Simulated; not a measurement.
# Gaps and forces of liquid aqueous KCl at 333 K (171 atoms) up the ladder of functionals, part 2 of 3

Wanted: a ladder of functionals for liquid aqueous KCl at 333 K (171 atoms) at one geometry.

Kohn-Sham DFT, PBE, PAW (set soft_2), plane waves.

The cell: 53 O, 106 H, 6 K and 6 Cl. The network of contacts between molecules at the start is that of the classical potential that made the cell. The functional has no dispersion term. The Brillouin zone is sampled at Γ only, in a cell whose shortest periodic width is 12 Å.

So far. Step 2 (Plane-wave single point): The r.m.s. force component of 0.53 eV/Å and the pressure of -1.5 GPa set the scale for the differences below.

### 3. Functional HSE06

HSE06 mixes in a quarter of exact exchange at short range, which counters self-interaction, at a higher cost.

This step: Kohn-Sham DFT, HSE06, PAW (set soft_2), plane waves.

The input, input.yaml:

```yaml
crystal:
  lattice:
    - [12.48006, 0.0, 0.0]
    - [0.0, 12.48006, 0.0]
    - [0.0, 0.0, 12.48006]
  atoms:
    [... the 171 atom lines of step 2 ...]
kpoints:
  mp_grid: { grid: [1, 1, 1] }
hamiltonian:
  xc: hse06
scf:
  occupations: { method: gaussian, width: 0.025 }
output:
  forces: true
  stress: true
  populations: true
  dos:
    method: { smearing: { sigma: 0.08 } }
    de: 0.1
    projected: { site_lists: { Cl: [Cl], H: [H], K: [K], O: [O] } }
  eigenvalues: true
```

Command:

```console
$ dft run input.yaml --threads 10 --pin off --max-ram 102400MiB --backend cuda --events-out ev --progress --plain --runs-dir out
```

Output:

```text
Warning: output.stress: scf.convergence.dr2_threshold = 1e-7 eV (the SCF's general default) is looser than the 1.6e-9 eV advised for a printed stress (1e-10 eV for each atom of the cell: 171, of which 16 are counted). What an SCF threshold leaves in a stress goes as its square root, and in the free energy as the threshold itself, and one threshold admits the most on a small cell: [...]
Warning: output.stress: scf.exx.energy_threshold = 1e-6 eV is looser than the 1.6e-7 eV advised for a stress under a hybrid functional (1e-8 eV for each atom of the cell: 171, of which 16 are counted). Every SCF of the exchange loop can meet its threshold on dr2 while the loop round them stops early: [...]
[...]
GPU FFT provider: cuFFT
GPU libraries: cuBLAS 13.8.2, cuFFT 12.4.0, cuSOLVER 12.3.4
Crystal: 171 atoms, lattice volume = 1943.793 Å³
Basis set: ecut = 420 eV, 37993 PW (Γ), exchange–correlation on 180×180×180 points (8 copies of the dense FFT grid, shifted against one another)
Bands: 431, of which v1, the nominal top of the filled ones, is band 260 counted from 1 (259 counted from 0)
Symmetry: 1 space group operations
[...]
k-points: 1
[...]
GPU buffer pool allocated for 729000 grid points (all kernels)
[...]
SCF iter   1: F=—  HF=-47502.709271 eV  |F-HF|=—  |Δ(HF+E_count)|=         —  Δρ=2.54e-3  dr2=1.57e-1  ethr=1.77e-3  ⟨swp⟩=13.0  Hψ=2555  notcnv=0
[...]
SCF iter   4: F=-47502.625401 eV  HF=-47502.626428 eV  |F-HF|=1.03e-3  |Δ(HF+E_count)|=   4.73e-3  Δρ=2.61e-4  dr2=1.00e-3  ethr=1.01e-6  ⟨swp⟩=6.0  Hψ=770  notcnv=0  defer=8
SCF 1 stopped early in 4 iterations: F = -47502.625401 eV  dr2 = 1.00e-3
[...]
GPU FFT provider: cuFFT
GPU libraries: cuBLAS 13.8.2, cuFFT 12.4.0, cuSOLVER 12.3.4
[...]
GPU buffer pool allocated for 729000 grid points (all kernels)
[...]
Exchange kernel: α = 0.2500, screened, ω = 0.2079 Å⁻¹, Wigner–Seitz truncation, v(0) = 990.9452 eV·Å³, q-mesh 1×1×1, nearest image of the exchange supercell L = 12.48 Å, pair-density grid 64×64×64, without the augmentation charges, whose exchange is taken in its separable form (sized by the pseudopotential files, 81×81×81 at the most)
Frozen-core exchange: fock
SCF iter   1: F=—  HF=-47503.463691 eV  |F-HF|=—  |Δ(HF+E_count)|=         —  Δρ=5.20e-3  dr2=3.76e-1  ethr=1.93e-6  ⟨swp⟩=15.0  Hψ=2504  notcnv=0
[...]
SCF iter   5: F=—  HF=-47503.471765 eV  |F-HF|=—  |Δ(HF+E_count)|=   1.61e-3  Δρ=1.69e-4  dr2=4.45e-4  ethr=6.33e-8  ⟨swp⟩=8.0  Hψ=1028  notcnv=0
SCF iter   6: F=-47503.471616 eV  HF=-47503.471641 eV  |F-HF|=2.51e-5  |Δ(HF+E_count)|=   1.25e-4  Δρ=4.52e-5  dr2=4.83e-5  ethr=6.33e-8  ⟨swp⟩=3.0  Hψ=892  notcnv=0
SCF 2 stopped early in 6 iterations: F = -47503.471616 eV  dr2 = 4.83e-5
  Residual-converged pass: ⟨swp⟩=4.0  Hψ=1090  notcnv=0  max |occ|·‖R‖ = 4.6e-6 eV (tolerance 6.7e-6 eV)  dr2=4.89e-5  dr2_onsite=1.16e-6  max |Δocc| = 0.0e0
[...]
hybrid outer 1: dexx = +1.474e-1 eV, tail = 2.16e-4 eV
GPU FFT provider: cuFFT
GPU libraries: cuBLAS 13.8.2, cuFFT 12.4.0, cuSOLVER 12.3.4
GPU buffer pool allocated for 729000 grid points (all kernels)
[...]
Frozen-core exchange: fock
SCF iter   1: F=—  HF=-47503.470326 eV  |F-HF|=—  |Δ(HF+E_count)|=         —  Δρ=2.53e-5  dr2=5.52e-6  ethr=2.08e-7  ⟨swp⟩=19.0  Hψ=1436  notcnv=0
[...]
SCF iter   5: F=-47503.470329 eV  HF=-47503.470329 eV  |F-HF|=4.51e-10  |Δ(HF+E_count)|=   1.34e-8  Δρ=4.24e-7  dr2=3.25e-9  ethr=8.48e-12  ⟨swp⟩=6.0  Hψ=948  notcnv=0
SCF 3 converged in 5 iterations: F = -47503.470329 eV  dr2 = 3.25e-9
[...]
hybrid outer 2: dexx = +3.220e-6 eV, tail = 3.45e-8 eV, Δε = 2.19e-3 eV (about 3.01e-5 eV left of the loop's levels), ΔF = 3.12e-3 eV/Å (tail 2.07e-4)
hybrid SCF converged: 2 outer / 11 inner (+4 warm-up), last move |dexx| = 3.22e-6 eV, tail = 3.45e-8 eV
Stability not checked: this state was not tested for a lower state beside it, because the functional holds exact exchange (a hybrid, or Hartree-Fock), whose exchange loop this test does not read (fock_operator; see scf.lower_state_search)
Free energy (F): -47503.470330 eV
Frozen-core exchange: fock
[...]
Internal energy: -47503.470330 eV  (E = F + TS)
E sigma→0 (E₀):  -47503.470330 eV
Fermi energy:    0.122649 eV
[...]
Σ components = -47503.470330   (vs F -47503.470330, Δ=0.00e0)
--- Forces (eV/Å), atoms counted from 1 ---
  atom   1  O     -0.52338740    -0.05042210    -0.21115518
  atom   2  H     -0.74685893     0.35296166    -0.98464161
  atom   3  H      0.98701673     0.02657193     0.61167980
  atom   4  O     -0.31748236    -0.80882150     0.09528732
[...]
atom 171  Cl     0.22840070     0.19319248     0.16667874
  max |Σ_I F_I| component: 4.05e-4 eV/Å
--- Stress (GPa, compression-positive) ---
       -3.813352      -0.245284      -0.106720
       -0.245284      -3.372755      -0.105590
       -0.106720      -0.105590      -3.202846
  P = ⅓ Tr σ = -3.4630 GPa (-34.630 kbar)
--- Band table (eV) ---
[...]
--- Löwdin populations: 171 sites ---
  site symbol       q [e]
     0      O      6.7503
     1      H      0.6451
     2      H      0.6280
[...]
170     Cl      7.6653
  spilling = 0.009491 (of n_electrons = 520.000000)
```

It took 25 s on 1 × NVIDIA H100 80GB HBM3 with 10 threads of AMD EPYC 7R13 (Zen 3), shared host; peak memory 5.1 GiB.

That memory is the host's; the program planned up to 5.8 GiB on the GPU.

The program notes that the exchange threshold is loose for the stress and the SCF threshold is loose for the stress.

Forces differ from the reference by 346 meV/Å r.m.s., 66 % of their size; the pressure by -1.9 GPa and the gap by +1.8 eV.

Numbers from this run:

```yaml
free_energy: -47503.4703 eV
free_energy_per_atom: -277.7981 eV/atom
scf_cycles: 15
pressure: -3.463 GPa
r_m_s_force_component: 0.8022 eV/Å
longest_force: 2.148 eV/Å
fermi_energy: 0.1226 eV
spacing_of_highest_filled_and_lowest_empty_level: 5.611 eV
spilling_of_the_projection: 0.009491
```

Length of the force by element and coordination:

| element | coordination | atoms | mean length of the force (eV/Å) | spread | least | most |
| --- | --- | --- | --- | --- | --- | --- |
| Cl | all | 6 | 0.439 | 0.135 | 0.256 | 0.612 |
| Cl | 0 | 2 | 0.472 | 0.128 | 0.344 | 0.600 |
| Cl | 1 | 3 | 0.449 | 0.147 | 0.256 | 0.612 |
| Cl | 2 | 1 | 0.343 | 0 | 0.343 | 0.343 |
| H | all | 106 | 1.52 | 0.293 | 0.893 | 2.15 |
| K | all | 6 | 0.305 | 0.159 | 0.135 | 0.627 |
| K | 5 | 1 | 0.277 | 0 | 0.277 | 0.277 |
| K | 6 | 4 | 0.311 | 0.194 | 0.135 | 0.627 |
| K | 7 | 1 | 0.305 | 0 | 0.305 | 0.305 |
| O | all | 53 | 1.14 | 0.344 | 0.412 | 1.96 |
| O | 2 | 25 | 1.12 | 0.333 | 0.652 | 1.87 |
| O | 3 | 25 | 1.14 | 0.354 | 0.412 | 1.96 |
| O | 4 | 3 | 1.39 | 0.220 | 1.20 | 1.70 |

Löwdin charges by element and coordination (they lack the spilled electrons, 0.029 e an atom on average):

| element | coordination | atoms | mean charge (e) | spread | least | most |
| --- | --- | --- | --- | --- | --- | --- |
| Cl | all | 6 | -0.599 | 0.0376 | -0.665 | -0.541 |
| Cl | 0 | 2 | -0.598 | 0.0081 | -0.606 | -0.590 |
| Cl | 1 | 3 | -0.577 | 0.0287 | -0.612 | -0.541 |
| Cl | 2 | 1 | -0.665 | 0 | -0.665 | -0.665 |
| H | all | 106 | 0.392 | 0.0132 | 0.355 | 0.425 |
| K | all | 6 | 0.852 | 0.007 | 0.846 | 0.865 |
| K | 5 | 1 | 0.846 | 0 | 0.846 | 0.846 |
| K | 6 | 4 | 0.85 | 0.0043 | 0.847 | 0.857 |
| K | 7 | 1 | 0.865 | 0 | 0.865 | 0.865 |
| O | all | 53 | -0.720 | 0.0307 | -0.801 | -0.640 |
| O | 2 | 25 | -0.707 | 0.0281 | -0.756 | -0.640 |
| O | 3 | 25 | -0.733 | 0.0289 | -0.801 | -0.682 |
| O | 4 | 3 | -0.719 | 0.0155 | -0.733 | -0.697 |

States in the cell by windows of 1 eV, zero at the Fermi level; the larger projections on atomic orbitals stand beside the total:

| from (eV) | to (eV) | total | O p | H s | Cl p | K p |
| --- | --- | --- | --- | --- | --- | --- |
| -18 | -17 | 0.4 | 0.0 | 0.0 | 0.0 | 0.0 |
| -17 | -16 | 9.4 | 0.1 | 0.4 | 0.0 | 0.1 |
| -16 | -15 | 2.1 | 0.0 | 0.1 | 0.0 | 0.0 |
| -15 | -14 | 18.9 | 0.2 | 0.0 | 0.0 | 18.6 |
| -14 | -13 | 17.1 | 0.2 | 0.0 | 0.0 | 16.8 |
| -13 | -12 | 0.0 | 0.0 | 0.0 | 0.0 | 0.0 |
| -12 | -11 | 1.9 | 1.3 | 0.5 | 0.0 | 0.0 |
| -11 | -10 | 45.0 | 30.7 | 13.1 | 0.2 | 0.0 |
| -10 | -9 | 52.8 | 36.3 | 15.1 | 0.3 | 0.1 |
| -9 | -8 | 6.4 | 4.4 | 1.8 | 0.0 | 0.0 |
| -8 | -7 | 17.5 | 13.7 | 1.8 | 0.1 | 0.0 |
| -7 | -6 | 43.2 | 34.5 | 3.4 | 0.8 | 0.1 |
| -6 | -5 | 41.4 | 35.1 | 1.9 | 0.7 | 0.0 |
| -5 | -4 | 61.3 | 56.9 | 0.4 | 2.5 | 0.1 |
| -4 | -3 | 71.5 | 46.9 | 0.4 | 23.2 | 0.1 |
| -3 | -2 | 13.1 | 6.8 | 0.1 | 6.1 | 0.0 |
| -2 | 2 | 0.0 | 0.0 | 0.0 | 0.0 | 0.0 |
| 2 | 3 | 2.0 | 0.1 | 0.9 | 0.0 | 0.0 |
| 3 | 4 | 1.4 | 0.1 | 0.7 | 0.0 | 0.0 |
| 4 | 5 | 14.1 | 1.0 | 6.8 | 0.2 | 0.0 |

The curve was stored every 0.10 eV, coarse against its broadening of 0.08 eV, so these counts are rough.

Between -26 and -18 eV lie 106 more states.

The levels nearest the highest filled one (over half full), pooled over k-points and spins:

| level less the highest filled one (eV) | occupation |
| --- | --- |
| -0.202 | 2 |
| -0.179 | 2 |
| -0.156 | 2 |
| -0.136 | 2 |
| -0.112 | 2 |
| 0 | 2 |
| 5.61 | 0 |
| 6.75 | 0 |
| 6.83 | 0 |
| 6.90 | 0 |
| 7.01 | 0 |
| 7.14 | 0 |

### 4. Functional r2SCAN (500 eV)

The meta-GGA r2SCAN uses the kinetic energy density as well as the density and its gradient. Besides, the cutoff goes from 420 to 500 eV.

This step: Kohn-Sham DFT, r2SCAN, PAW (set soft_2), plane waves.

Edit input.yaml of step 3 so:

```diff
@@ -10,3 +10,3 @@
 hamiltonian:
-  xc: hse06
+  xc: r2scan
 scf:
```

Output:

```text
[...]
GPU FFT provider: cuFFT
GPU libraries: cuBLAS 13.8.2, cuFFT 12.4.0, cuSOLVER 12.3.4
Crystal: 171 atoms, lattice volume = 1943.793 Å³
Basis set: ecut = 500 eV, 49317 PW (Γ), exchange–correlation on 384×384×384 points (64 copies of the dense FFT grid, shifted against one another)
Bands: 431, of which v1, the nominal top of the filled ones, is band 260 counted from 1 (259 counted from 0)
Symmetry: 1 space group operations
[...]
k-points: 1
[...]
GPU buffer pool allocated for 884736 grid points (all kernels)
GPU transforms: local potential: pruned to the plane-wave sphere, on 90×90×90; band sums: pruned to the plane-wave sphere, on 96×96×96
[...]
SCF iter   1: F=—  HF=-47622.824483 eV  |F-HF|=—  |Δ(HF+E_count)|=         —  Δρ=5.24e-3  dr2=5.09e-1  dr2_τ=6.83e0  ethr=1.77e-3  ⟨swp⟩=6.0  Hψ=2002  notcnv=0  defer=104
[...]
SCF iter   8: F=—  HF=-47620.472952 eV  |F-HF|=—  |Δ(HF+E_count)|=   3.24e-6  Δρ=4.75e-6  dr2=3.67e-7  dr2_τ=4.72e-8  ethr=2.98e-10  ⟨swp⟩=3.0  Hψ=521  notcnv=0  defer=165
SCF iter   9: F=-47620.472952 eV  HF=-47620.472952 eV  |F-HF|=5.68e-8  |Δ(HF+E_count)|=   2.42e-7  Δρ=1.62e-6  dr2=4.60e-8  dr2_τ=5.87e-9  ethr=1.92e-11  ⟨swp⟩=18.0  Hψ=3149  notcnv=0
SCF 1 converged in 9 iterations: F = -47620.472952 eV  dr2 = 4.60e-8
[...]
SCF converged after 9 iterations
Free energy (F): -47620.472952 eV
[...]
Internal energy: -47620.472952 eV  (E = F + TS)
E sigma→0 (E₀):  -47620.472952 eV
Fermi energy:    0.437644 eV
[...]
Σ components = -47620.472952   (vs F -47620.472952, Δ=0.00e0)
--- Forces (eV/Å), atoms counted from 1 ---
  atom   1  O     -0.43384467     0.12732408    -0.28019955
  atom   2  H     -0.69908784     0.25031914    -0.85765342
  atom   3  H      0.86700334    -0.00766901     0.57653461
  atom   4  O     -0.17529163    -0.73227109     0.18140723
[...]
atom 171  Cl     0.23949998     0.18552210     0.15039971
  max |Σ_I F_I| component: 2.11e-4 eV/Å
--- Stress (GPa, compression-positive) ---
       -3.856207      -0.194945      -0.098538
       -0.194942      -3.538534      -0.136323
       -0.098539      -0.136323      -3.291544
  P = ⅓ Tr σ = -3.5621 GPa (-35.621 kbar)
--- Band table (eV) ---
[...]
--- Löwdin populations: 171 sites ---
  site symbol       q [e]
     0      O      6.7481
     1      H      0.6478
     2      H      0.6299
[...]
170     Cl      7.6530
  spilling = 0.009395 (of n_electrons = 520.000000)
```

Run time: 3.8 s. Hardware: 1 × NVIDIA H100 80GB HBM3 with 10 threads; peak memory 1.6 GiB; 8.2 s of CPU time.

That memory is the host's; the program planned up to 5.9 GiB on the GPU.

Forces differ from the reference by 256 meV/Å r.m.s., 49 % of their size; the pressure by -2.0 GPa and the gap by +0.61 eV.

### 5. Functional LDA

LDA has no gradient correction and tends to overbind.

This step: Kohn-Sham DFT, LDA, PAW (set soft_2), plane waves.

Edit input.yaml of step 4 so:

```diff
@@ -10,3 +10,3 @@
 hamiltonian:
-  xc: r2scan
+  xc: lda
 scf:
```

Output:

```text
[...]
GPU FFT provider: cuFFT
GPU libraries: cuBLAS 13.8.2, cuFFT 12.4.0, cuSOLVER 12.3.4
Crystal: 171 atoms, lattice volume = 1943.793 Å³
Basis set: ecut = 420 eV, 37993 PW (Γ)
Bands: 431, of which v1, the nominal top of the filled ones, is band 260 counted from 1 (259 counted from 0)
Symmetry: 1 space group operations
[...]
k-points: 1
[...]
GPU buffer pool allocated for 729000 grid points (all kernels)
[...]
SCF iter   1: F=—  HF=-46365.756624 eV  |F-HF|=—  |Δ(HF+E_count)|=         —  Δρ=7.74e-3  dr2=9.11e-1  ethr=1.77e-3  ⟨swp⟩=6.0  Hψ=1974  notcnv=0  defer=104
[...]
SCF iter   9: F=—  HF=-46365.451087 eV  |F-HF|=—  |Δ(HF+E_count)|=   8.00e-8  Δρ=2.57e-6  dr2=1.17e-7  ethr=1.41e-10  ⟨swp⟩=3.0  Hψ=521  notcnv=0  defer=165
SCF iter  10: F=-46365.451087 eV  HF=-46365.451087 eV  |F-HF|=1.27e-8  |Δ(HF+E_count)|=   3.19e-8  Δρ=5.87e-7  dr2=1.04e-8  ethr=1.92e-11  ⟨swp⟩=16.0  Hψ=2748  notcnv=0
SCF 1 converged in 10 iterations: F = -46365.451087 eV  dr2 = 1.04e-8
[...]
SCF converged after 10 iterations
Free energy (F): -46365.451087 eV
[...]
Internal energy: -46365.451087 eV  (E = F + TS)
E sigma→0 (E₀):  -46365.451087 eV
Fermi energy:    0.232966 eV
[...]
Σ components = -46365.451087   (vs F -46365.451087, Δ=0.00e0)
--- Forces (eV/Å), atoms counted from 1 ---
  atom   1  O      0.00024922     0.51069249    -0.61858336
  atom   2  H     -0.36640544    -0.08902470    -0.33029460
  atom   3  H      0.16721336    -0.19185977     0.35604054
  atom   4  O      0.23612598    -0.37085563     0.72353920
[...]
atom 171  Cl     0.19450068     0.16342993     0.21224171
  max |Σ_I F_I| component: 5.79e-5 eV/Å
--- Stress (GPa, compression-positive) ---
       -3.621331      -0.146335      -0.123166
       -0.146335      -3.372713      -0.210837
       -0.123166      -0.210837      -3.229197
  P = ⅓ Tr σ = -3.4077 GPa (-34.077 kbar)
--- Band table (eV) ---
[...]
--- Löwdin populations: 171 sites ---
  site symbol       q [e]
     0      O      6.7305
     1      H      0.6557
     2      H      0.6386
[...]
170     Cl      7.6100
  spilling = 0.009391 (of n_electrons = 520.000000)
```

It took 2.5 s on 1 × NVIDIA H100 80GB HBM3 with 10 threads; peak memory 1.3 GiB.

That memory is the host's; the program planned up to 5.1 GiB on the GPU.

Forces differ from the reference by 167 meV/Å r.m.s., 32 % of their size; the pressure by -1.9 GPa and the gap by -0.35 eV.

### 6. Functional PBE0

PBE0 mixes in a quarter of exact exchange at all ranges.

This step: Kohn-Sham DFT, PBE0, PAW (set soft_2), plane waves.

Edit input.yaml of step 5 so:

```diff
@@ -10,3 +10,3 @@
 hamiltonian:
-  xc: lda
+  xc: pbe0
 scf:
```

Output:

```text
[...]
GPU FFT provider: cuFFT
GPU libraries: cuBLAS 13.8.2, cuFFT 12.4.0, cuSOLVER 12.3.4
Crystal: 171 atoms, lattice volume = 1943.793 Å³
Basis set: ecut = 420 eV, 37993 PW (Γ), exchange–correlation on 180×180×180 points (8 copies of the dense FFT grid, shifted against one another)
Bands: 431, of which v1, the nominal top of the filled ones, is band 260 counted from 1 (259 counted from 0)
Symmetry: 1 space group operations
[...]
k-points: 1
[...]
GPU buffer pool allocated for 729000 grid points (all kernels)
[...]
SCF iter   1: F=—  HF=-47502.703247 eV  |F-HF|=—  |Δ(HF+E_count)|=         —  Δρ=2.54e-3  dr2=1.56e-1  ethr=1.77e-3  ⟨swp⟩=13.0  Hψ=2555  notcnv=0
[...]
SCF iter   4: F=-47502.619419 eV  HF=-47502.620446 eV  |F-HF|=1.03e-3  |Δ(HF+E_count)|=   4.73e-3  Δρ=2.61e-4  dr2=1.00e-3  ethr=1.01e-6  ⟨swp⟩=6.0  Hψ=770  notcnv=0  defer=8
SCF 1 stopped early in 4 iterations: F = -47502.619419 eV  dr2 = 1.00e-3
[...]
GPU FFT provider: cuFFT
GPU libraries: cuBLAS 13.8.2, cuFFT 12.4.0, cuSOLVER 12.3.4
[...]
GPU buffer pool allocated for 729000 grid points (all kernels)
[...]
Exchange kernel: α = 0.2500, full range, Wigner–Seitz truncation, v(0) = 5337.9711 eV·Å³, q-mesh 1×1×1, nearest image of the exchange supercell L = 12.48 Å, pair-density grid 64×64×64, without the augmentation charges, whose exchange is taken in its separable form (sized by the pseudopotential files, 81×81×81 at the most)
Frozen-core exchange: fock
SCF iter   1: F=—  HF=-47511.077568 eV  |F-HF|=—  |Δ(HF+E_count)|=         —  Δρ=5.00e-3  dr2=3.51e-1  ethr=1.93e-6  ⟨swp⟩=15.0  Hψ=2509  notcnv=0
[...]
SCF iter   5: F=—  HF=-47511.151443 eV  |F-HF|=—  |Δ(HF+E_count)|=   3.23e-3  Δρ=1.90e-4  dr2=6.00e-4  ethr=4.91e-8  ⟨swp⟩=8.0  Hψ=1166  notcnv=0  defer=2
SCF iter   6: F=-47511.151250 eV  HF=-47511.151274 eV  |F-HF|=2.38e-5  |Δ(HF+E_count)|=   1.69e-4  Δρ=4.95e-5  dr2=7.03e-5  ethr=4.91e-8  ⟨swp⟩=4.0  Hψ=925  notcnv=0
SCF 2 stopped early in 6 iterations: F = -47511.151250 eV  dr2 = 7.03e-5
[...]
hybrid outer 1: dexx = +1.997e-1 eV, tail = 2.51e-4 eV
GPU FFT provider: cuFFT
GPU libraries: cuBLAS 13.8.2, cuFFT 12.4.0, cuSOLVER 12.3.4
GPU buffer pool allocated for 729000 grid points (all kernels)
[...]
Frozen-core exchange: fock
SCF iter   1: F=—  HF=-47511.150290 eV  |F-HF|=—  |Δ(HF+E_count)|=         —  Δρ=3.07e-5  dr2=6.63e-6  ethr=2.41e-7  ⟨swp⟩=19.0  Hψ=1410  notcnv=0
[...]
SCF iter   5: F=—  HF=-47511.150295 eV  |F-HF|=—  |Δ(HF+E_count)|=   4.24e-9  Δρ=1.19e-6  dr2=2.50e-8  ethr=8.39e-12  ⟨swp⟩=9.0  Hψ=1023  notcnv=0  defer=7
SCF iter   6: F=-47511.150295 eV  HF=-47511.150295 eV  |F-HF|=8.44e-10  |Δ(HF+E_count)|=   6.96e-9  Δρ=2.66e-7  dr2=1.38e-9  ethr=4.21e-12  ⟨swp⟩=5.0  Hψ=750  notcnv=0  defer=5
SCF 3 converged in 6 iterations: F = -47511.150295 eV  dr2 = 1.38e-9
[...]
Free energy (F): -47511.150296 eV
Frozen-core exchange: fock
[...]
Internal energy: -47511.150296 eV  (E = F + TS)
E sigma→0 (E₀):  -47511.150296 eV
Fermi energy:    0.097236 eV
[...]
Σ components = -47511.150296   (vs F -47511.150296, Δ=7.28e-12)
--- Forces (eV/Å), atoms counted from 1 ---
  atom   1  O     -0.52635008    -0.05770720    -0.20757316
  atom   2  H     -0.74897497     0.35727586    -0.99019034
  atom   3  H      0.99195935     0.03022115     0.61192188
  atom   4  O     -0.31848364    -0.80915455     0.09314346
[...]
atom 171  Cl     0.22899894     0.19217388     0.16737851
  max |Σ_I F_I| component: 3.27e-4 eV/Å
--- Stress (GPa, compression-positive) ---
       -3.835356      -0.246708      -0.107265
       -0.246708      -3.391620      -0.106006
       -0.107265      -0.106006      -3.222737
  P = ⅓ Tr σ = -3.4832 GPa (-34.832 kbar)
--- Band table (eV) ---
[...]
--- Löwdin populations: 171 sites ---
  site symbol       q [e]
     0      O      6.7505
     1      H      0.6449
     2      H      0.6279
[...]
170     Cl      7.6660
  spilling = 0.009483 (of n_electrons = 520.000000)
```

It took 25 s on 1 × NVIDIA H100 80GB HBM3 with 10 threads; peak memory 5.1 GiB; 2.4 min of CPU time.

That memory is the host's; the program planned up to 5.8 GiB on the GPU.

Forces differ from the reference by 347 meV/Å r.m.s., 66 % of their size; the pressure by -1.9 GPa and the gap by +2.6 eV.

(Part 2 of 3 ends here.)

[Logs are printed without paths, hosts, clocks, repeated set-up lines and the standing remarks that a program may print on its own settings, such as how far it seeks lower states.]

[Hosts, paths, dates, database ids (printed as entryN), source tags and the programs' standing remarks are cut or masked in the printed files.]
